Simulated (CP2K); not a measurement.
## Core excitations of 2-cyanofuran

Aim: the absorption lines of gas-phase 2-cyanofuran (C K edge), atom by atom, and how they depend on functional, basis and the core-level correction.

Main program and level: CP2K 2026.2; linear-response TDDFT with core-valence separation, all-electron GAPW.

### Step 1. Set-up

Bond lengths: N1–C2 1.161 Å, C2–C3 1.419 Å, C3–C4 1.377 Å, C4–C5 1.418 Å, C5–C6 1.377 Å, C3–O7 1.361 Å, C6–O7 1.360 Å, C4–H8 1.081 Å, C5–H9 1.082 Å, C6–H10 1.082 Å. Angles: N1–C2–C3 178.7°, C2–C3–C4 131.7°, C2–C3–O7 117.7°, C4–C3–O7 110.6°, C3–C4–C5 106.0°, C3–C4–H8 126.4°, C5–C4–H8 127.6°, C4–C5–C6 106.3°, C4–C5–H9 127.7°, C6–C5–H9 126.1°, C5–C6–O7 110.5°, C5–C6–H10 133.9°, O7–C6–H10 115.6°, C3–O7–C6 106.6°.

### Step 2. Geometry

The start structure is a rough guess, built from the bonding pattern.

The input, run.inp:

```
&GLOBAL
  PROJECT mol
  RUN_TYPE GEO_OPT
  PRINT_LEVEL LOW
  PREFERRED_DIAG_LIBRARY SCALAPACK
&END GLOBAL
&MOTION
  &GEO_OPT
    OPTIMIZER BFGS
    MAX_ITER 60
    MAX_FORCE 6.0E-4
    MAX_DR 6.0E-3
    RMS_DR 3.0E-3
  &END GEO_OPT
&END MOTION
&FORCE_EVAL
  &DFT
    BASIS_SET_FILE_NAME BASIS_MOLOPT_UZH
    POTENTIAL_FILE_NAME POTENTIAL_UZH
    CHARGE 0
    &MGRID
      CUTOFF 320
      REL_CUTOFF 40
    &END MGRID
    &SCF
      EPS_SCF 1.0E-6
      MAX_SCF 60
    &END SCF
    &XC
      &XC_FUNCTIONAL PBE
      &END XC_FUNCTIONAL
    &END XC
  &END DFT
  &SUBSYS
    &CELL
      ABC 13 13 13
      PERIODIC XYZ
    &END CELL
    &TOPOLOGY
      &CENTER_COORDINATES
      &END CENTER_COORDINATES
    &END TOPOLOGY
    &COORD
      N     3.330800   -0.625800    0.241600
      C     2.186200   -0.444800    0.166100
      C     0.793000   -0.192600    0.067100
      C     0.088700    0.957600   -0.208300
      C    -1.281600    0.594500   -0.170900
      C    -1.316300   -0.749600    0.124200
      O    -0.055400   -1.237300    0.271000
      H     0.507500    1.934000   -0.410400
      H    -2.139000    1.232200   -0.338200
      H    -2.113800   -1.468200    0.257800
    &END COORD
    &KIND N
      BASIS_SET TZV2P-MOLOPT-PBE-GTH-q5
      POTENTIAL GTH-PBE-q5
    &END KIND
    &KIND C
      BASIS_SET TZV2P-MOLOPT-PBE-GTH-q4
      POTENTIAL GTH-PBE-q4
    &END KIND
    &KIND O
      BASIS_SET TZV2P-MOLOPT-PBE-GTH-q6
      POTENTIAL GTH-PBE-q6
    &END KIND
    &KIND H
      BASIS_SET TZV2P-MOLOPT-PBE-GTH-q1
      POTENTIAL GTH-PBE-q1
    &END KIND
  &END SUBSYS
&END FORCE_EVAL
```

Run with:

```
OMP_NUM_THREADS=2 cp2k.psmp -i run.inp -o run.out
```

Numbers of over 12 decimals in the logs are rounded to 6 here.

What it wrote:

```text
 [... set-up and first SCF ...]
    20 DIIS/Diag.  0.59E-06    1.2     0.00000053       -56.1293085247 -2.13E-12
  *** SCF run converged in    20 steps ***
  Electronic density on regular grids:        -34.0000000007       -0.0000000007
  Core density on regular grids:               33.9999999978       -0.0000000022
  Total charge density on r-space grids:       -0.0000000029
  Total charge density g-space grids:          -0.0000000029
  Overlap energy of the core charge distribution:               8.34726e-06
[...]
Total charge density on r-space grids:        0.0000000532
  Total charge density g-space grids:           0.0000000532
  Overlap energy of the core charge distribution:               7.46428e-06
  Self energy of the core charge distribution:               -137.266672
  Core Hamiltonian energy:                                     41.205549
  Hartree energy:                                              55.592599
  Exchange-correlation energy:                                -15.661602
  Total energy:                                               -56.130119
 ENERGY| Total FORCE_EVAL ( QS ) energy [hartree]            -56.130119
```

It took 3.5 min on 2 threads of Arm Neoverse V2, shared host; peak memory 1.1 GiB.

The optimisation converged. Bond lengths (Å): N1–C2 1.168, C2–C3 1.409, C3–C4 1.376, C3–O7 1.382, C4–C5 1.425, C5–C6 1.369, C6–O7 1.367, C–H 1.083.

### Step 3. C K edge, PBEh(45%), aug-cc-pVDZ

One atom of each bonding pattern is excited: C2 (bonded to C and N), C3 (bonded to 2 C and O), C4 (bonded to 2 C and H), C5 (bonded to 2 C and H) and C6 (bonded to C, O and H).

The input, run.inp:

```
&GLOBAL
  PROJECT mol
  RUN_TYPE ENERGY
  PRINT_LEVEL LOW
  PREFERRED_DIAG_LIBRARY SCALAPACK
&END GLOBAL
&FORCE_EVAL
  &DFT
    BASIS_SET_FILE_NAME EMSL_BASIS_SETS
    POTENTIAL_FILE_NAME POTENTIAL
    AUTO_BASIS RI_XAS MEDIUM
    CHARGE 0
    &MGRID
      CUTOFF 300
      REL_CUTOFF 50
      NGRIDS 5
    &END MGRID
    &QS
      METHOD GAPW
    &END QS
    &POISSON
      PERIODIC NONE
      PSOLVER WAVELET
    &END POISSON
    &SCF
      SCF_GUESS ATOMIC
      EPS_SCF 1.0E-07
      MAX_SCF 60
    &END SCF
    &XC
      &XC_FUNCTIONAL
        &HYB_GGA_XC_PBEH
          _BETA 0.45
        &END HYB_GGA_XC_PBEH
      &END XC_FUNCTIONAL
      &HF
        FRACTION 0.45
        &MEMORY
          MAX_MEMORY 4800
        &END MEMORY
      &END HF
    &END XC
    &XAS_TDP
      &DONOR_STATES
        DEFINE_EXCITED BY_INDEX
        ATOM_LIST 2 3 4 5 6
        STATE_TYPES 1s 1s 1s 1s 1s
        N_SEARCH 7
        LOCALIZE
      &END DONOR_STATES
      TAMM_DANCOFF T
      N_EXCITED 30
      GRID C 150 200
      &KERNEL
        RI_REGION 3
        &XC_FUNCTIONAL
          &HYB_GGA_XC_PBEH
            _BETA 0.45
          &END HYB_GGA_XC_PBEH
        &END XC_FUNCTIONAL
        &EXACT_EXCHANGE
          FRACTION 0.45
        &END EXACT_EXCHANGE
      &END KERNEL
    &END XAS_TDP
    &LOCALIZE
    &END LOCALIZE
  &END DFT
  &SUBSYS
    &CELL
      ABC 14 14 14
      PERIODIC NONE
    &END CELL
    &TOPOLOGY
      &CENTER_COORDINATES
      &END CENTER_COORDINATES
    &END TOPOLOGY
    &COORD
      N     3.330410   -0.676048    0.206959
      C     2.189108   -0.433791    0.153096
      C     0.807946   -0.164295    0.075142
      C     0.081580    0.969923   -0.208559
      C    -1.290313    0.586767   -0.167932
      C    -1.311354   -0.747959    0.137519
      O    -0.042277   -1.232337    0.293328
      H     0.492507    1.950591   -0.419808
      H    -2.152564    1.219530   -0.345584
      H    -2.105044   -1.472382    0.275840
    &END COORD
    &KIND N
      BASIS_SET aug-cc-pVDZ
      POTENTIAL ALL
    &END KIND
    &KIND C
      BASIS_SET aug-cc-pVDZ
      POTENTIAL ALL
    &END KIND
    &KIND O
      BASIS_SET aug-cc-pVDZ
      POTENTIAL ALL
    &END KIND
    &KIND H
      BASIS_SET aug-cc-pVDZ
      POTENTIAL ALL
    &END KIND
  &END SUBSYS
&END FORCE_EVAL
```

What it wrote:

```text
[banner, memory and clock lines left out]
 [... set-up lines ...]
 [... banner ...]
 TOTAL NUMBERS AND MAXIMUM NUMBERS
  Total number of            - Atomic kinds:                                   4
                             - Atoms:                                         10
                             - Shell sets:                                    71
                             - Shells:                                        78
                             - Primitive Cartesian functions:                140
                             - Cartesian basis functions:                    202
                             - Spherical basis functions:                    188
  Maximum angular momentum of the orbital basis functions:                     2
 SCF PARAMETERS         Density guess:                                    ATOMIC
                        max_scf:                                              60
                        max_scf_history:                                       0
                        max_diis:                                              4
                        eps_scf:                                        1.00E-07
                        eps_scf_history:                                0.00E+00
                        eps_diis:                                       1.00E-01
                        eps_eigval:                                     1.00E-05
                        level_shift [a.u.]:                             0.000000
                        Mixing method:                           DIRECT_P_MIXING
                        No outer SCF
 Extrapolation method: initial_guess
 Number of electrons:                                                         48
 Number of occupied orbitals:                                                 24
 Number of molecular orbitals:                                                24
 Number of orbital functions:                                                188
 Number of independent orbital functions:                                    188
 SCF WAVEFUNCTION OPTIMIZATION
  Step     Update method      Time    Convergence         Total energy    Change
     1 P_Mix/Diag. 0.40E+00   14.6     2.77252565      -323.9753058345 -3.24E+02
     2 P_Mix/Diag. 0.40E+00    3.5     1.89569801      -322.9263184939  1.05E+00
     3 P_Mix/Diag. 0.40E+00    3.3     0.93983629      -322.4453578200  4.81E-01
     4 P_Mix/Diag. 0.40E+00    3.2     0.56921434      -322.2123005937  2.33E-01
     5 P_Mix/Diag. 0.40E+00    3.3     0.31904455      -322.0930701418  1.19E-01
     6 P_Mix/Diag. 0.40E+00    3.3     0.18472340      -322.0291853674  6.39E-02
     7 P_Mix/Diag. 0.40E+00    3.3     0.10537762      -321.9937066087  3.55E-02
     8 P_Mix/Diag. 0.40E+00    3.3     0.05992884      -321.9734873705  2.02E-02
     9 DIIS/Diag.  0.20E-02    3.3     0.04631648      -321.9617582723  1.17E-02
    10 DIIS/Diag.  0.23E-03    3.3     0.00047137      -321.9447864537  1.70E-02
    11 DIIS/Diag.  0.20E-03    3.4     0.00076699      -321.9447865278 -7.41E-08
    12 DIIS/Diag.  0.34E-03    3.3     0.00024016      -321.9447865377 -9.82E-09
    13 DIIS/Diag.  0.85E-04    3.3     0.00003739      -321.9447865944 -5.67E-08
    14 DIIS/Diag.  0.19E-04    3.3     0.00001744      -321.9447865964 -2.06E-09
    15 DIIS/Diag.  0.25E-05    3.3     0.00000312      -321.9447865966 -1.31E-10
    16 DIIS/Diag.  0.17E-05    3.3     0.00000112      -321.9447865966 -6.93E-12
    17 DIIS/Diag.  0.86E-06    3.3     0.00000051      -321.9447865966 -3.13E-12
    18 DIIS/Diag.  0.30E-06    3.3     0.00000026      -321.9447865966 -5.68E-13
    19 DIIS/Diag.  0.57E-06    3.3     0.00000051      -321.9447865966 -5.68E-14
    20 DIIS/Diag.  0.13E-06    3.2     0.00000007      -321.9447865966 -1.14E-13
  *** SCF run converged in    20 steps ***
  Electronic density on regular grids:        -34.9934078238       13.0065921762
  Core density on regular grids:               48.0000000000       -0.0000000000
  Hard and soft densities (Lebedev):         -241.4002874823     -228.3936948067
  Total Rho_soft + Rho1_hard - Rho1_soft      -48.0000004994
  Total charge density (r-space):              -0.0000004994
  Total Rho_soft + Rho0_soft (g-space):        -0.0000005702
  Overlap energy of the core charge distribution:               2.98223e-05
  Self energy of the core charge distribution:               -270.504852
  Core Hamiltonian energy:                                    -49.505111
  Hartree energy:                                              99.085571
  Exchange-correlation energy:                                 -9.623819
  Hartree-Fock Exchange energy:                               -18.760787
  GAPW| Exc from hard and soft atomic rho1:                   -14.877721
  GAPW| local Eh = 1 center integrals:                        -57.758099
  Total energy:                                              -321.944787
  !===========================================================================!
  !                              XAS TDP                                      !
  !    Starting TDDFPT driven X-rays absorption spectroscopy calculations     !
  !===========================================================================!
  # Create and initialize the XAS_TDP environment
 LOCALIZE| The spread relative to a set of orbitals is computed
[...]
[... set-up lines ...]
  XAS_TDP| Exact Exchange Kernel: Yes
  EXACT_EXCHANGE| Scale: 0.450
  EXACT_EXCHANGE| Potential : Coulomb
  EXACT_EXCHANGE| EPS_SCREENING: 1.0E-08
  XAS_TDP| Overlap matrix occupation:  1.00
  # Localizing core orbitals for better identification
    Spread Functional     sum_in -w_i ln(|z_in|^2)    sum_in w_i(1-|z_in|^2)
                          sum_in w_i(1-|z_in|^2)/n
    Initial Spread (Berry) :                 0.6280741465        0.6275224436
                                             0.0896460634
    Localization by iterative Jacobi rotation
    Localization  for spin   1 converged in      2 iterations
    Spread Functional     sum_in -w_i ln(|z_in|^2)    sum_in w_i(1-|z_in|^2)
                          sum_in w_i(1-|z_in|^2)/n
    Total Spread (Berry) :                   0.6166499443        0.6161204808
                                             0.0880172115
  # Diagonalize localized MOs wrt the KS matrix in the subspace of each excited
    atom for better donor state identification.
  # Assign the relevant subset of the    7  lowest energy MOs to excited atoms
                    Associated    Associated        Distance to   MO spread (Ang^2)
  Spin  MO index    atom index     atom kind    MO center (Ang)   -w_i ln(|z_ij|^2)
     1         3             3             C          1.124E-04           2.757E-02
     1         4             6             C          1.386E-04           2.756E-02
     1         5             2             C          3.204E-06           2.759E-02
     1         6             4             C          3.501E-05           2.757E-02
     1         7             5             C          2.673E-05           2.757E-02
  # Integrating the xc kernel on the atomic grids ...
      Excited atom, natoms in RI_REGION:
                 2                    6
                 3                    8
                 4                    8
                 5                    8
                 6                    7
  # Computing the RI 3-center Coulomb integrals ...
  # Computing the RI 3-center Exchange integrals for batch    1(/   3) of 2 atoms of kind: C
  # Start of calculations for donor state of type 1s for atom   4 of kind C
    The following localized MO(s) have been associated with the donor state(s)
    based on the overlap with the components of a minimal STO basis:
                                             Spin   MO index     overlap(sum)
                                                1          6          0.97952
    The next best overlap for spin 1 is 0.00000 for MO with index    1
    Mulliken population analysis retricted to the associated MO(s) yields:
                                                  Spin  MO index     charge
                                                     1         6      0.978
    Calculations done:
    First singlet XAS excitation energy (eV):                281.470326
  # Start of calculations for donor state of type 1s for atom   5 of kind C
    The following localized MO(s) have been associated with the donor state(s)
    based on the overlap with the components of a minimal STO basis:
                                             Spin   MO index     overlap(sum)
                                                1          7          0.98093
    The next best overlap for spin 1 is 0.00000 for MO with index    1
    Mulliken population analysis retricted to the associated MO(s) yields:
                                                  Spin  MO index     charge
                                                     1         7      0.980
    Calculations done:
    First singlet XAS excitation energy (eV):                282.093633
  # Computing the RI 3-center Exchange integrals for batch    2(/   3) of 1 atoms of kind: C
  # Start of calculations for donor state of type 1s for atom   6 of kind C
    The following localized MO(s) have been associated with the donor state(s)
    based on the overlap with the components of a minimal STO basis:
                                             Spin   MO index     overlap(sum)
                                                1          4          0.98658
    The next best overlap for spin 1 is 0.00000 for MO with index    1
    Mulliken population analysis retricted to the associated MO(s) yields:
                                                  Spin  MO index     charge
                                                     1         4      0.986
    Calculations done:
    First singlet XAS excitation energy (eV):                282.464215
  # Computing the RI 3-center Exchange integrals for batch    3(/   3) of 2 atoms of kind: C
  # Start of calculations for donor state of type 1s for atom   2 of kind C
    The following localized MO(s) have been associated with the donor state(s)
    based on the overlap with the components of a minimal STO basis:
                                             Spin   MO index     overlap(sum)
                                                1          5          0.99732
    The next best overlap for spin 1 is 0.00000 for MO with index    1
    Mulliken population analysis retricted to the associated MO(s) yields:
                                                  Spin  MO index     charge
                                                     1         5      0.998
    Calculations done:
    First singlet XAS excitation energy (eV):                282.119318
  # Start of calculations for donor state of type 1s for atom   3 of kind C
    The following localized MO(s) have been associated with the donor state(s)
    based on the overlap with the components of a minimal STO basis:
                                             Spin   MO index     overlap(sum)
                                                1          3          0.98691
    The next best overlap for spin 1 is 0.00000 for MO with index    1
    Mulliken population analysis retricted to the associated MO(s) yields:
                                                  Spin  MO index     charge
                                                     1         3      0.986
    Calculations done:
    First singlet XAS excitation energy (eV):                283.113136
  !===========================================================================!
  !     End of TDDFPT driven X-rays absorption spectroscopy calculations      !
  !===========================================================================!
 ENERGY| Total FORCE_EVAL ( QS ) energy [hartree]           -321.944787
```

Run time: 1.7 min. Hardware: 2 threads; peak memory 2.2 GiB; 2.8 min of CPU time.

[end of part 1 of 3]

[Banner, clock and machine lines of the logs are left out without a mark of their own.]

[Logs are printed without paths, hosts, clocks, repeated set-up lines and the standing remarks that a program may print on its own settings, such as how far it seeks lower states.]

[Hosts, paths, dates, database ids (printed as entryN), source tags and the programs' standing remarks are cut or masked in the printed files.]
